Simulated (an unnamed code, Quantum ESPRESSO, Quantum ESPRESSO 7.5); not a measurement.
# Al2SSe, 1 layer against a metal electrode

Aim: potential against charge for Al2SSe, 1 layer facing a metal electrode, and the capacitance that follows.

Calculated with Quantum ESPRESSO 7.5; plane-wave DFT, PBEsol, GBRV ultrasoft pseudopotentials (geometry by the unnamed code with PAW datasets; geometry under PBE).

## Step 1: The structure

The cell holds 4 atoms: 1 Se, 2 Al and 1 S. Its edges and angles: a = 3.689 Å, b = 3.689 Å, c = 20.451 Å, α = 90.0°, β = 90.0°, γ = 120.0°. It derives from Al2SSe. Vacuum lies along c.

## Step 2: Geometry from the unnamed code

A relaxation in the unnamed code fixes the structure of this slab for the runs on it.

Input file input.yaml:

```yaml
crystal:
  lattice:
    - [3.6894, 0.0, 0.0]
    - [-1.8447, 3.1951141247, 0.0]
    - [0.0, 0.0, 20.4508750197]
  atoms:
    - { symbol: Se, position: [0.3333333333, 0.6666666667, 0.391181306] }
    - { symbol: Al, position: [0.0, 0.0, 0.4493751931] }
    - { symbol: Al, position: [0.0, 0.0, 0.5677075381] }
    - { symbol: S, position: [0.3333333333, 0.6666666667, 0.608818694] }
kpoints:
  mp_grid: { grid: [12, 12, 1] }
hamiltonian:
  xc: pbe
scf:
  occupations: { method: fermi_dirac, width: 0.05 }
  convergence: { dr2_threshold: 1.0e-08 }
efield:
  axis: 3
  dipole_correction: true
  ramp_position: 0.97
  ramp_width: 0.04
relax:
  f_tol: 0.01
  cell: { fix: [c, alpha, beta] }
output:
  write_potential: true
  write_density: true
  volumetric_format: npy
```

Launch:

```bash
> dft run input.yaml --threads 4 --pin off --max-ram 8192MiB --backend cpu --events-out ev --progress --plain --runs-dir out
```

Numbers of over 12 decimals in the logs are rounded to 6 here.

Output:

```text
Warning: relax.cell: scf.convergence.dr2_threshold = 1e-8 eV is looser than the 4e-10 eV advised for a relaxation that steers and ends on the stress (1e-10 eV for each atom of the cell: 4). What an SCF threshold leaves in a stress goes as its square root, and in the free energy as the threshold itself, and one threshold admits the most on a small cell: [figures from the program's tests cut] Set scf.convergence.dr2_threshold to 4e-10 eV or tighter. The threshold is an SCF's pass mark: one that does not reach it within its budget of iterations ends unconverged, or closes short of it on a stop that the run arms, and scf.convergence.dr2_threshold's page says what that costs each kind of run
Engine: dft, aarch64-unknown-linux-gnu
Pseudopotentials: kind: paw
Pseudopotential: Se, paw, valence charge 16, recommended cutoff 420 eV (normal), Se.paw
Pseudopotential: Al, paw, valence charge 3, recommended cutoff 420 eV (normal), Al.paw
Pseudopotential: S, paw, valence charge 6, recommended cutoff 420 eV (normal), S.paw
Functional definition: PBE
  parameter kappa = 0.804
  parameter beta = 0.066725
  exchange = pbe_x(kappa = kappa, mu = beta*pi^2/3)
  correlation = pbe_c(beta = beta)
Crystal: 4 atoms, lattice volume = 241.076 Å³
Basis set: ecut = 420 eV, 4713 PW (Γ), exchange–correlation on 50×50×288 points (8 copies of the dense FFT grid, shifted against one another)
Bands: 18, of which v1, the nominal top of the filled ones, is band 14 counted from 1 (13 counted from 0)
Symmetry: 6 space group operations
Space group: P3m1 (ITA 156), of the structure as read, at distance tolerance 6.2e-5 Å
k-points: 19 of 144 (time reversal used)
Non-local potential: Se, projectors of the file, l = 0: 2, l = 1: 2, l = 2: 3, l = 3: 1
Non-local potential: Al, projectors of the file, l = 0: 2, l = 1: 2, l = 2: 1
Non-local potential: S, projectors of the file, l = 0: 2, l = 1: 2, l = 2: 2
PAW form: soft (Blöchl's): semilocal exchange-correlation on the pseudo side does not see the compensation charge
PAW one-centre angular grid: Se, 590 points (default); XC on 64 Gauss nodes
PAW one-centre angular grid: Al, 110 points (default); XC on 64 Gauss nodes
PAW one-centre angular grid: S, 110 points (default); XC on 64 Gauss nodes
Initial density: superposition of atomic densities (neutral atoms: chi_scale 0, normalization atom), corrected by the library's trained network
Initial wavefunctions: pseudopotential atomic-orbital guess
Functional: x = pbe(κ = 0.804, μ = 0.219515), c = pbe(β = 0.066725)
SCF iter   1: F=—  HF=-7449.075393 eV  |F-HF|=—  |Δ(HF+E_count)|=         —  Δρ=1.52e-3  dr2=1.48e-2  ethr=1.77e-3  p=0.034 e·Å  D=2.54e-2 V/Å  ΔV_dip=-0.52 eV  dr2_dipole=4.82e-6  V_vac-E_F(+/−)=4.63/5.15 eV  ⟨swp⟩=8.9  Hψ=2293  notcnv=0
efield: sawtooth ramp at fractional position 0.9700 (set: `efield.ramp_position`, or a place that a band, a saddle search or an elastic batch's reference lends), width 0.0400; the density the first Hamiltonian is built on has a dipole p = 0.034 e·Å; the dipole correction subtracts the counter field D = 2.54e-2 V/Å, which shifts the + side's vacuum level by -0.52 eV against the − side's; the planar-averaged density in the ramp window peaks in size at 1.4e-5 e/Å³
preconditioner: auto → none  [insulator: Δε(μ)=1.632 eV  Ē_g=9.250 eV  σ=0.050 eV  W_gap=1.00  n_scr=12 (ndim 8)  ℏωp=10.1 eV  f_vac=0.599  D(μ)=0.00/eV (n_scr^D=0)  ε∞_Penn≈2.2]
SCF iter   2: F=—  HF=-7449.076159 eV  |F-HF|=—  |Δ(HF+E_count)|=   7.66e-4  Δρ=8.95e-4  dr2=1.04e-2  ethr=5.28e-5  p=0.036 e·Å  D=2.67e-2 V/Å  ΔV_dip=-0.55 eV  dr2_dipole=4.44e-6  V_vac-E_F(+/−)=4.49/5.04 eV  ⟨swp⟩=2.7  Hψ=712  notcnv=0
SCF iter   3: F=—  HF=-7449.074363 eV  |F-HF|=—  |Δ(HF+E_count)|=   1.80e-3  Δρ=4.27e-4  dr2=8.94e-4  ethr=3.71e-5  p=0.036 e·Å  D=2.73e-2 V/Å  ΔV_dip=-0.56 eV  dr2_dipole=1.06e-4  V_vac-E_F(+/−)=4.58/5.14 eV  ⟨swp⟩=2.1  Hψ=515  notcnv=0
SCF iter   4: F=—  HF=-7449.074819 eV  |F-HF|=—  |Δ(HF+E_count)|=   4.56e-4  Δρ=2.56e-4  dr2=6.98e-4  ethr=3.19e-6  p=0.029 e·Å  D=2.20e-2 V/Å  ΔV_dip=-0.45 eV  dr2_dipole=2.24e-4  V_vac-E_F(+/−)=4.62/5.07 eV  ⟨swp⟩=2.0  Hψ=438  notcnv=0
SCF iter   5: F=—  HF=-7449.074852 eV  |F-HF|=—  |Δ(HF+E_count)|=   3.29e-5  Δρ=1.33e-4  dr2=3.83e-5  ethr=2.49e-6  p=0.033 e·Å  D=2.50e-2 V/Å  ΔV_dip=-0.51 eV  dr2_dipole=5.31e-6  V_vac-E_F(+/−)=4.59/5.10 eV  ⟨swp⟩=1.9  Hψ=404  notcnv=0
SCF iter   6: F=—  HF=-7449.074918 eV  |F-HF|=—  |Δ(HF+E_count)|=   6.59e-5  Δρ=3.57e-5  dr2=2.68e-6  ethr=1.37e-7  p=0.032 e·Å  D=2.41e-2 V/Å  ΔV_dip=-0.49 eV  dr2_dipole=2.16e-7  V_vac-E_F(+/−)=4.60/5.09 eV  ⟨swp⟩=2.2  Hψ=494  notcnv=0
SCF iter   7: F=—  HF=-7449.074957 eV  |F-HF|=—  |Δ(HF+E_count)|=   3.94e-5  Δρ=8.26e-6  dr2=1.57e-7  ethr=9.59e-9  p=0.032 e·Å  D=2.38e-2 V/Å  ΔV_dip=-0.49 eV  dr2_dipole=1.04e-10  V_vac-E_F(+/−)=4.60/5.09 eV  ⟨swp⟩=2.0  Hψ=504  notcnv=0
SCF iter   8: F=-7449.074957 eV  HF=-7449.074957 eV  |F-HF|=1.82e-8  |Δ(HF+E_count)|=   1.95e-7  Δρ=1.48e-6  dr2=6.56e-9  ethr=3.57e-11  p=0.032 e·Å  D=2.38e-2 V/Å  ΔV_dip=-0.49 eV  dr2_dipole=1.02e-10  V_vac-E_F(+/−)=4.60/5.09 eV  ⟨swp⟩=8.2  Hψ=2422  notcnv=0
SCF 1 converged in 8 iterations: F = -7449.074957 eV  dr2 = 6.56e-9
  greatest PAW one-centre occupation: 1.000 electrons in one spin orbital (limit 2), on the Se atom at site 0 (counted from 0), in its partial waves of l = 2
relax step   1: F+E_penalty+E_count = -7449.07495733 eV  Δ(F+E_penalty+E_count) = +0.000e0 eV  max|allowed force component| = 1.304e0 eV/Å  Δτ_max = 0.0000 Å  P = +1.679 GPa  Ω = 241.076 Å³  fix = [c, alpha, beta]  reactions: c +3.022 GPa  (8 SCF iters, accepted)
Crystal: 4 atoms, lattice volume = 238.881 Å³
Basis set: ecut = 420 eV, 4677 PW (Γ), exchange–correlation on 50×50×288 points (8 copies of the dense FFT grid, shifted against one another)
Initial density: handed on by an earlier stage of this run
Initial wavefunctions: those handed on with the density
iter 1 solved again at ethr=5.28e-4 eV; its pass at ethr=3.10e-3 eV (dr2=1.48e-1 eV) is discarded
SCF iter   1: F=—  HF=-7449.320485 eV  |F-HF|=—  |Δ(HF+E_count)|=         —  Δρ=5.33e-3  dr2=1.43e-1  ethr=5.28e-4  p=0.031 e·Å  D=2.38e-2 V/Å  ΔV_dip=-0.49 eV  dr2_dipole=8.63e-3  V_vac-E_F(+/−)=4.55/5.04 eV  ⟨swp⟩=1.1  Hψ=2521  notcnv=0
[...]
SCF iter   3: F=—  HF=-7449.298191 eV  |F-HF|=—  |Δ(HF+E_count)|=   2.58e-3  Δρ=4.09e-4  dr2=8.55e-4  ethr=1.57e-5  p=-0.001 e·Å  D=-1.08e-3 V/Å  ΔV_dip=0.02 eV  dr2_dipole=2.66e-4  V_vac-E_F(+/−)=4.96/4.94 eV  ⟨swp⟩=2.5  Hψ=619  notcnv=0
SCF iter   4: F=—  HF=-7449.298049 eV  |F-HF|=—  |Δ(HF+E_count)|=   1.42e-4  Δρ=2.38e-4  dr2=1.98e-4  ethr=3.05e-6  p=-0.006 e·Å  D=-4.88e-3 V/Å  ΔV_dip=0.10 eV  dr2_dipole=2.28e-5  V_vac-E_F(+/−)=4.99/4.89 eV  ⟨swp⟩=1.9  Hψ=440  notcnv=0
SCF iter   5: F=—  HF=-7449.298024 eV  |F-HF|=—  |Δ(HF+E_count)|=   2.52e-5  Δρ=5.04e-5  dr2=4.32e-6  ethr=7.07e-7  p=-0.005 e·Å  D=-4.12e-3 V/Å  ΔV_dip=0.08 eV  dr2_dipole=4.40e-8  V_vac-E_F(+/−)=4.99/4.91 eV  ⟨swp⟩=2.0  Hψ=421  notcnv=0
SCF iter   6: F=—  HF=-7449.297937 eV  |F-HF|=—  |Δ(HF+E_count)|=   8.67e-5  Δρ=1.20e-5  dr2=2.58e-7  ethr=1.54e-8  p=-0.005 e·Å  D=-3.99e-3 V/Å  ΔV_dip=0.08 eV  dr2_dipole=1.61e-10  V_vac-E_F(+/−)=4.99/4.91 eV  ⟨swp⟩=2.0  Hψ=499  notcnv=0
SCF iter   7: F=-7449.297937 eV  HF=-7449.297937 eV  |F-HF|=1.15e-9  |Δ(HF+E_count)|=   3.07e-9  Δρ=2.31e-6  dr2=6.90e-9  ethr=3.57e-11  p=-0.005 e·Å  D=-3.99e-3 V/Å  ΔV_dip=0.08 eV  dr2_dipole=4.63e-11  V_vac-E_F(+/−)=4.99/4.91 eV  ⟨swp⟩=8.0  Hψ=2393  notcnv=0
SCF 3 converged in 7 iterations: F = -7449.297937 eV  dr2 = 6.90e-9
relax step   3: F+E_penalty+E_count = -7449.29793723 eV  Δ(F+E_penalty+E_count) = -5.389e-3 eV  max|allowed force component| = 4.305e-2 eV/Å  Δτ_max = 0.0304 Å  P = +0.055 GPa  Ω = 239.164 Å³  energy of the carried Pulay correction = +1.061e-4 eV  fix = [c, alpha, beta]  reactions: c +0.065 GPa  (7 SCF iters, accepted)
[...]
relax step   4: F+E_penalty+E_count = -7449.29809058 eV  Δ(F+E_penalty+E_count) = -1.533e-4 eV  max|allowed force component| = 6.469e-3 eV/Å  Δτ_max = 0.0030 Å  P = +0.010 GPa  Ω = 239.553 Å³  energy of the carried Pulay correction = +8.444e-5 eV  fix = [c, alpha, beta]  reactions: c +0.013 GPa  (6 SCF iters, accepted)
Initial wavefunctions: pseudopotential atomic-orbital guess (no wavefunctions were taken with the density)
iter 1 solved again at ethr=9.58e-7 eV; its pass at ethr=3.10e-3 eV (dr2=2.68e-4 eV) is discarded
SCF iter   1: F=—  HF=-7449.298106 eV  |F-HF|=—  |Δ(HF+E_count)|=         —  Δρ=2.91e-6  dr2=6.71e-9  ethr=9.58e-7  p=-0.005 e·Å  D=-3.57e-3 V/Å  ΔV_dip=0.07 eV  dr2_dipole=3.19e-11  V_vac-E_F(+/−)=4.98/4.91 eV  ⟨swp⟩=3.3  Hψ=3245  notcnv=0
efield: sawtooth ramp at fractional position 0.9700 (set: `efield.ramp_position`, or a place that a band, a saddle search or an elastic batch's reference lends), width 0.0400; the density the first Hamiltonian is built on has a dipole p = -0.005 e·Å; the dipole correction subtracts the counter field D = -3.57e-3 V/Å, which shifts the + side's vacuum level by +0.07 eV against the − side's; the planar-averaged density in the ramp window peaks in size at 6.8e-6 e/Å³
eigensolver tolerance schedule: the retry pair's looser diagonalisation over-reported the residual by 39944.52 of it (diagonalisation noise at an unbounded share of the residual, at the tolerance the schedule requests for it); recorded, not acted on — ethr = c·dr2/N_el stays at c = 1.0e-1
preconditioner: auto → none  [insulator: Δε(μ)=2.037 eV  Ē_g=9.066 eV  σ=0.050 eV  W_gap=1.00  n_scr=12 (ndim 8)  ℏωp=10.2 eV  f_vac=0.584  D(μ)=0.00/eV (n_scr^D=0)  ε∞_Penn≈2.3]
SCF iter   2: F=—  HF=-7449.298015 eV  |F-HF|=—  |Δ(HF+E_count)|=   9.14e-5  Δρ=1.71e-6  dr2=4.00e-9  ethr=2.40e-11  p=-0.005 e·Å  D=-3.58e-3 V/Å  ΔV_dip=0.07 eV  dr2_dipole=3.96e-10  V_vac-E_F(+/−)=4.98/4.91 eV  ⟨swp⟩=15.6  Hψ=3155  notcnv=0
SCF iter   3: F=—  HF=-7449.298015 eV  |F-HF|=—  |Δ(HF+E_count)|=   8.14e-9  Δρ=9.11e-7  dr2=1.37e-8  ethr=1.43e-11  p=-0.005 e·Å  D=-3.56e-3 V/Å  ΔV_dip=0.07 eV  dr2_dipole=5.66e-9  V_vac-E_F(+/−)=4.98/4.91 eV  ⟨swp⟩=2.0  Hψ=603  notcnv=0  recentre
SCF iter   4: F=-7449.298015 eV  HF=-7449.298015 eV  |F-HF|=3.21e-9  |Δ(HF+E_count)|=   1.33e-9  Δρ=4.30e-7  dr2=2.49e-9  ethr=1.43e-11  p=-0.005 e·Å  D=-3.58e-3 V/Å  ΔV_dip=0.07 eV  dr2_dipole=1.10e-9  V_vac-E_F(+/−)=4.98/4.90 eV  ⟨swp⟩=6.1  Hψ=1993  notcnv=0
SCF 5 converged in 4 iterations: F = -7449.298015 eV  dr2 = 2.49e-9
relax step   5: F+E_penalty+E_count = -7449.29801454 eV  Δ(F+E_penalty+E_count) = +7.604e-5 eV  max|allowed force component| = 6.519e-3 eV/Å  Δτ_max = 0.0000 Å  P = +0.010 GPa  Ω = 239.553 Å³  fix = [c, alpha, beta]  reactions: c +0.013 GPa  stress off target by 7.93e-3 GPa on what of the cell is left free  SCF on the basis re-selected at this cell (its energy is not comparable with the rows above)  (4 SCF iters)
basis re-selected at this cell: Δ(F+E_penalty+E_count) = +7.604e-5 eV, ΔP = -0.001 GPa vs the last step (what re-selecting the basis moved, of the pressure what is left beyond the Pulay correction that the steps carried, after the strain that the cell walked since its last selection, with what the two solves' SCF thresholds leave and, on support functions, any second-order correction that the steps lacked; it is no m [...]
SCF converged after 4 iterations
Free energy (F): -7449.298015 eV
Harris-Foulkes:  -7449.298015 eV  (|F-HF|=3.21e-9)
Internal energy: -7449.298015 eV  (E = F + TS)
E sigma→0 (E₀):  -7449.298015 eV
Fermi energy:    -0.773227 eV
Dipole field:    D = -0.003541 V/Å  (p = -0.004687 e·Å, saw-weighted, corrected)
Work function:   Φ+ = 4.9778 eV   Φ− = 4.9054 eV
Levels:          The Fermi level and band energies are counted from a zero that moves with the ramp; work functions are not
--- Per-component energies (eV) ---
  E_band       = -604.364844
  E_kinetic    = 270.105359
  E_local      = -11980.655427  (includes V_loc(G=0)·N_el)
  E_nonlocal   = -546.987414
  E_hartree    = 5844.216743
  E_xc         = -280.124414
  E_vxc        = -242.543050  (∫ρ·V_xc dr)
  E_paw        = -3445.961481  (= ΣΔE_a)
  E_vpaw       = 207.343807  (= ΣTr[D̂ρ^β])
  E_aug_tail   = -0.000592  (compensation charges beyond the density's cutoff)
  E_efield     = 0.000008  (sawtooth field / dipole correction)
  E_vefield    = -0.059062  (∫n·V_field dr)
  E_ewald      = 2690.109203
  E_smearing   = -0.000000  (= −TS)
  E_closure    = 0.000000  (closes the sum)
  Σ components = -7449.298015   (vs F -7449.298015, Δ=0.00e0)
--- Forces (eV/Å), atoms counted from 1 ---
  atom   1  Se     0.00000000     0.00000000    -0.00652244
  atom   2  Al     0.00000000    -0.00000000     0.00168085
  atom   3  Al     0.00000000    -0.00000000     0.00577913
  atom   4  S      0.00000000     0.00000000    -0.00095179
  max |Σ_I F_I| component: 1.43e-5 eV/Å
--- Stress (GPa, compression-positive) ---
        0.007933      -0.000000       0.000000
       -0.000000       0.007933      -0.000000
        0.000000      -0.000000       0.013087
  P = ⅓ Tr σ = 0.0097 GPa (0.097 kbar)
--- Band table (eV; the first three rows and the last of 19) ---
  k-point 0: bands = [... 10 lower, -3.3833, -2.1874, -2.1874, -2.0321, 1.1546, 2.1018, 3.4259, 3.4259]
  k-point 1: bands = [... 10 lower, -3.4628, -2.7229, -2.2943, -1.9412, 1.5265, 2.4880, 3.1073, 3.5689]
  k-point 2: bands = [... 10 lower, -3.7016, -3.6642, -2.5593, -1.8600, 1.9338, 2.2821, 3.4700, 3.6594]
  k-point 18: bands = [... 10 lower, -5.4659, -4.0450, -3.3501, -2.6484, 0.3017, 2.5411, 2.6505, 3.5613]
--- Relaxed structure (4 steps of the walk, 4 accepted, 1 SCFs on fresh bases) ---
  F+E_penalty+E_count = -7449.29801454 eV   max|allowed force component| = 6.519e-3 eV/Å   (the final SCF, on the basis selected at the relaxed cell)
  cell:  # Å, volume = 239.5530 Å³
    - [3.677727, 0.0, 0]
    - [-1.838864, 3.185005, 0]
    - [0, 0, 20.4508750197]
  atoms:
    - { symbol: Se, position: [0.333333, 0.666667, 0.384101] }
    - { symbol: Al, position: [0, -3.7007434155248937e-17, 0.443219] }
    - { symbol: Al, position: [0, -3.7007434155248937e-17, 0.569917] }
    - { symbol: S, position: [0.333333, 0.666667, 0.619845] }
```

Elapsed: 11 s, on 4 threads of Arm Neoverse V1, shared host; peak memory 0.52 GiB.

Relaxation path:

```csv
step,energy less that of the first step (eV),largest force component (eV/Å),pressure (GPa),volume (Å³)
1,0.0000,1.3040,1.68,241.08
2,-0.2176,0.2355,0.28,238.88
3,-0.2230,0.0430,0.06,239.16
4,-0.2231,0.0065,0.01,239.55
5*,-0.2231,0.0065,0.01,239.55
```

Relaxation steps marked * repeat the geometry before them on a plane-wave basis chosen anew for their cell, so energy and pressure can jump there.

Forces are held to the 6 operations that the run works with; a distortion that breaks them can't arise in this run.

```csv
cell as run,before,after,change
a (Å),3.689,3.678,-0.3 %
b (Å),3.689,3.678,-0.3 %
```

The atoms that moved most (Å, along periodic axes as changes of fractional coordinates times the final cell, across vacuum about the mean position):

```csv
atom,dx,dy,dz,length
S4,0.000,0.000,0.226,0.226
Se1,0.000,0.000,-0.145,0.145
Al2,0.000,0.000,-0.126,0.126
Al3,0.000,0.000,0.045,0.045
```

Read from the output:

- free energy: -7449.2980 eV
- Fermi energy: -0.7732 eV
- gap by band count: 2.037 eV
- symmetry operations: 6
- dipole along the normal: -0.004687 e·Å
- vacuum level at the upper face over a Fermi level inside the gap: 4.978 eV
- vacuum level at the lower face over a Fermi level inside the gap: 4.905 eV

(Part 1 of 5 ends here.)

[Logs are printed without paths, hosts, clocks, repeated set-up lines and the standing remarks that a program may print on its own settings, such as how far it seeks lower states.]

[Hosts, paths, dates, database ids (printed as entryN), source tags and the programs' standing remarks are cut or masked in the printed files.]

[Maps of the electrostatic potential energy from the unnamed code leave out the sawtooth potential of an applied field or a dipole correction, so their vacuum need not be flat; planar profiles and work functions include it.]
